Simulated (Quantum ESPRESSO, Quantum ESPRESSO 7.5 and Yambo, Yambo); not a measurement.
## A GW chain in Yambo: AlP (honeycomb monolayer)

How does a plane-wave GW calculation on AlP (honeycomb monolayer) run from the first input to the gap?

Calculated with Quantum ESPRESSO 7.5 and Yambo 5.3.0; PBE and many-body steps on it, plane waves.

Most raw output is cut from this account.

### Step 1. Starting point

The cell holds 2 atoms: 1 Al and 1 P. Cell: a = 3.940 Å, b = 3.940 Å, c = 14.000 Å, α = 90.0°, β = 90.0°, γ = 120.0°. Vacuum lies along c.

The structure was relaxed with PBE. The runs that relaxed it are not among those shown.

### Step 2. Ground state

This step: Quantum ESPRESSO 7.5; DFT, PBE, plane waves, norm-conserving pseudopotentials.

The ground-state density comes first.

File pw.in:

```
&control
  calculation = 'scf'
  prefix = 'x'
  outdir = 'o'
  pseudo_dir = 'pseudo'
/
&system
  ibrav = 0
  nat = 2
  ntyp = 2
  ecutwfc = 36.0
  nbnd = 9
  force_symmorphic = .true.
/
&electrons
  conv_thr = 1e-10
  electron_maxstep = 80
  mixing_beta = 0.5
/
ATOMIC_SPECIES
  Al 26.982 Al.upf
  P 30.974 P.upf
CELL_PARAMETERS angstrom
  3.9397238168 -0.0000000002 0.0000000000
  -1.9698619082 3.4119009093 0.0000000000
  0.0000000000 0.0000000000 14.0000000000
ATOMIC_POSITIONS crystal
  Al 0.3333333333 0.6666666667 0.4983291152
  P 0.6666666667 0.3333333333 0.5016708848
K_POINTS automatic
  9 9 1 0 0 0
```

The run is started by

```
> OMP_NUM_THREADS=1 mpirun -n 4 pw.x -nk 4 -in pw.in > pw.out
```

Wall time 3.6 s (4 MPI ranks of Arm Neoverse V1, shared host); peak memory 0.25 GiB.

This step gave:

| Item | Value |
| --- | --- |
| total energy | -251.7038 eV |
| gap | 2.300 eV |
| k of the valence top | 0.3333, 0.3333, 0 |
| k of the conduction bottom | 0, 0, 0 |
| least direct gap | 2.639 eV |

The gap is indirect, with the least direct gap 0.34 eV higher.

### Step 3. Bands along the symmetry lines

The cheap functional maps the bands first; the places of the edges decide which points the dearer methods must see.

File pw.in:

```
&control
  calculation = 'bands'
  prefix = 'x'
  outdir = 'o'
  pseudo_dir = 'pseudo'
/
&system
  ibrav = 0
  nat = 2
  ntyp = 2
  ecutwfc = 36.0
  nbnd = 10
  force_symmorphic = .true.
/
&electrons
  conv_thr = 1e-9
  electron_maxstep = 80
  diago_full_acc = .true.
  diago_thr_init = 5e-6
/
ATOMIC_SPECIES
  Al 26.982 Al.upf
  P 30.974 P.upf
CELL_PARAMETERS angstrom
  3.9397238168 -0.0000000002 0.0000000000
  -1.9698619082 3.4119009093 0.0000000000
  0.0000000000 0.0000000000 14.0000000000
ATOMIC_POSITIONS crystal
  Al 0.3333333333 0.6666666667 0.4983291152
  P 0.6666666667 0.3333333333 0.5016708848
K_POINTS crystal
  25
  0.00000000 0.00000000 0.00000000 1
  0.06250000 0.00000000 0.00000000 1
  0.12500000 0.00000000 0.00000000 1
  0.18750000 0.00000000 0.00000000 1
  0.25000000 0.00000000 0.00000000 1
  0.31250000 0.00000000 0.00000000 1
  0.37500000 0.00000000 0.00000000 1
  0.43750000 0.00000000 0.00000000 1
  0.50000000 0.00000000 0.00000000 1
  0.47916667 0.04166667 0.00000000 1
  0.45833333 0.08333333 0.00000000 1
  0.43750000 0.12500000 0.00000000 1
  0.41666666 0.16666666 0.00000000 1
  0.39583333 0.20833333 0.00000000 1
  0.37500000 0.25000000 0.00000000 1
  0.35416666 0.29166666 0.00000000 1
  0.33333333 0.33333333 0.00000000 1
  0.29166666 0.29166666 0.00000000 1
  0.25000000 0.25000000 0.00000000 1
  0.20833333 0.20833333 0.00000000 1
  0.16666666 0.16666666 0.00000000 1
  0.12500000 0.12500000 0.00000000 1
  0.08333333 0.08333333 0.00000000 1
  0.04166667 0.04166667 0.00000000 1
  0.00000000 0.00000000 0.00000000 1
```

Elapsed: 3.5 s, on 4 MPI ranks; peak memory 0.22 GiB.

Numbers from this step:

```yaml
gap: 2.300 eV
k_of_the_valence_top: 0.3333, 0.3333, 0
k_of_the_conduction_bottom: 0, 0, 0
least_direct_gap: 2.627 eV
```

The gap is 2.300 eV, as in the run before at this level.

Electronic bands along the path, in eV, zero at the top of the highest filled band; v1 is the highest filled band, c1 the lowest empty one:

| point | v4 | v3 | v2 | v1 | c1 | c2 | c3 | c4 |
| --- | --- | --- | --- | --- | --- | --- | --- | --- |
| Γ | -10.59 | -1.89 | -0.94 | -0.94 | 2.30 | 4.39 | 4.55 | 4.55 |
| halfway | -10.06 | -3.42 | -1.52 | -1.30 | 2.92 | 4.50 | 4.79 | 6.15 |
| M | -9.30 | -5.26 | -1.94 | -0.31 | 2.32 | 2.61 | 6.81 | 7.26 |
| halfway | -9.20 | -5.15 | -2.79 | -0.18 | 2.65 | 3.77 | 6.22 | 6.85 |
| K | -9.08 | -5.05 | -3.48 | 0.00 | 2.64 | 5.41 | 5.86 | 6.34 |
| halfway | -9.91 | -3.72 | -2.02 | -1.11 | 3.98 | 4.25 | 4.52 | 5.44 |
| Γ | -10.59 | -1.89 | -0.94 | -0.94 | 2.30 | 4.39 | 4.55 | 4.55 |

### Step 4. Empty states on the mesh, 6×6×1 mesh, 496 bands

The sums over transitions need many empty states on a uniform mesh; this step solves for them.

File pw.in:

```
&control
  calculation = 'nscf'
  prefix = 'x'
  outdir = 'o'
  pseudo_dir = 'pseudo'
/
&system
  ibrav = 0
  nat = 2
  ntyp = 2
  ecutwfc = 36.0
  nbnd = 496
  force_symmorphic = .true.
/
&electrons
  conv_thr = 1e-9
  electron_maxstep = 80
  diago_full_acc = .true.
  diago_thr_init = 5e-6
/
ATOMIC_SPECIES
  Al 26.982 Al.upf
  P 30.974 P.upf
CELL_PARAMETERS angstrom
  3.9397238168 -0.0000000002 0.0000000000
  -1.9698619082 3.4119009093 0.0000000000
  0.0000000000 0.0000000000 14.0000000000
ATOMIC_POSITIONS crystal
  Al 0.3333333333 0.6666666667 0.4983291152
  P 0.6666666667 0.3333333333 0.5016708848
K_POINTS automatic
  6 6 1 0 0 0
```

Run time: 88 s. Hardware: 4 MPI ranks; peak memory 1.1 GiB; 5.8 min of CPU time.

This step gave:

* gap: 2.300 eV
* k of the valence top: 0.3333, 0.3333, 0
* k of the conduction bottom: 0, 0, 0
* least direct gap: 2.627 eV
* k points computed: 7
* lowest point of the top converged band, above the valence top: 109.7284 eV

On this mesh the gap is 2.300 eV.

### Step 5. Conversion and set-up

This step: Yambo 5.3.0; conversion and set-up on PBE, plane waves, norm-conserving pseudopotentials.

The states are converted to the many-body program's format and the q mesh is built.

The run is started by

```
> (cd o/x.save; p2y > p2y.log; mv SAVE ../..); yambo > setup.log
```

### Step 6. Screening and self-energy, 6×6×1 mesh, 233 bands, screening to 176.9 eV

G0W0 replaces the xc potential by the self-energy, built once from these orbitals. Only a window of levels is corrected, while the sums run over the empty bands that the input names.

This step: G0W0 on PBE, plane waves, norm-conserving pseudopotentials.

File gw2.in:

```
HF_and_locXC
gw0
dyson
ppa
em1d
rim_cut
rim_w
RandQpts= 3000000
RandGvec= 100 RL
CUTGeo= "slab z"
RandGvecW= 9 RL
EXXRLvcs= 36 Ry
VXCRLvcs= 144 Ry
Chimod= "HARTREE"
% BndsRnXp
 1 | 233 |
%
NGsBlkXp= 13 Ry
% LongDrXp
 1 | 1 | 0 |
%
% GbndRnge
 1 | 233 |
%
DysSolver= "n"
ExtendOut
PPAPntXp= 27.21138 eV
% QPkrange
 7 | 7 | 3 | 6 |
 1 | 1 | 3 | 6 |
 4 | 4 | 3 | 6 |
%
```

The run is started by

```
> OMP_NUM_THREADS=1 mpirun -n 4 yambo -F gw2.in -J gw2 -C gw2 > gw2.log
```

Numbers from this step:

```
G0W0 gap on the points computed              : 4.093 eV
starting gap on the mesh                     : 2.300 eV
k of the valence top                         : 0.3333, 0.3333, 0
k of the conduction bottom                   : 0, 0, 0
least direct G0W0 gap on the computed points : 4.296 eV
Z at the valence top                         : 0.7465
Z at the conduction bottom                   : 0.7727
```

The gap on the mesh goes from 2.30 eV to 4.09 eV, a correction of +1.79 eV.

Limits: finite bands, cutoff and mesh. v1 is the top filled band, c1 the lowest empty one. The levels before and after the correction (eV, zero at the valence-band top of each column):

|  | conduction bottom | valence top |
| --- | --- | --- |
| Kohn-Sham | 2.30 | 0.00 |
| G0W0 | 4.09 | 0.00 |

|  | level | energy (eV) |
| --- | --- | --- |
| Kohn-Sham | Γ v2-v1 | -0.944 |
| Kohn-Sham | Γ c1 | 2.300 |
| Kohn-Sham | Γ c2 | 4.386 |
| Kohn-Sham | (0.333 0.333 0) v2 | -3.482 |
| Kohn-Sham | (0.333 0.333 0) v1 | 0.000 |
| Kohn-Sham | (0.333 0.333 0) c1 | 2.639 |
| Kohn-Sham | (0.333 0.333 0) c2 | 5.405 |
| G0W0 | Γ v2-v1 | -0.925 |
| G0W0 | Γ c1 | 4.093 |
| G0W0 | Γ c2 | 5.937 |
| G0W0 | (0.333 0.333 0) v2 | -3.588 |
| G0W0 | (0.333 0.333 0) v1 | 0.000 |
| G0W0 | (0.333 0.333 0) c1 | 4.296 |
| G0W0 | (0.333 0.333 0) c2 | 7.167 |

### Step 7. Where the time went

Times are wall times on the hardware named with each run, good to a factor of about two.

| step | time | memory (GiB) |
| --- | --- | --- |
| ground state | 3.6 s | 0.25 |
| bands along the symmetry lines | 3.5 s | 0.22 |
| empty states on the mesh | 88 s | 1.1 |

### Step 8. Summary of results

| Quantity | Value |
| --- | --- |
| PBE gap | 2.30 eV, indirect |
| G0W0 gap on the mesh | 4.09 eV |
| GW settings | 6×6×1 mesh, 233 bands, screening to 176.9 eV, Godby-Needs plasmon pole |
| known limits | not at the basis limit |

In words: G0W0 moves the gap on the mesh from 2.30 eV to 4.09 eV (+1.79 eV), with Z of 0.75 and 0.77 at the edges. Only 3 of the mesh's irreducible points were corrected, so a valley elsewhere could overtake. The dearest step here is «screening and self-energy». Bands and cutoff are finite, so the gap is not at the basis limit. The miss can reach some tenths of an eV and take either sign; the mesh is an error of its own. In the G0W0 run levels were corrected at 3 k points alone, so a gap called «on the mesh» is the least over those, and an edge elsewhere would be missed.

[Paths, hosts, dates, memory and timing lines, banners, echoed tables and standing remarks are left out of the program output.]

[Logs are printed without paths, hosts, clocks, repeated set-up lines and the standing remarks that a program may print on its own settings, such as how far it seeks lower states.]

[Runs of the session that timed out or met a known fault of the program may be left out.]

[Hosts, paths, dates, database ids (printed as entryN), source tags and the programs' standing remarks are cut or masked in the printed files.]
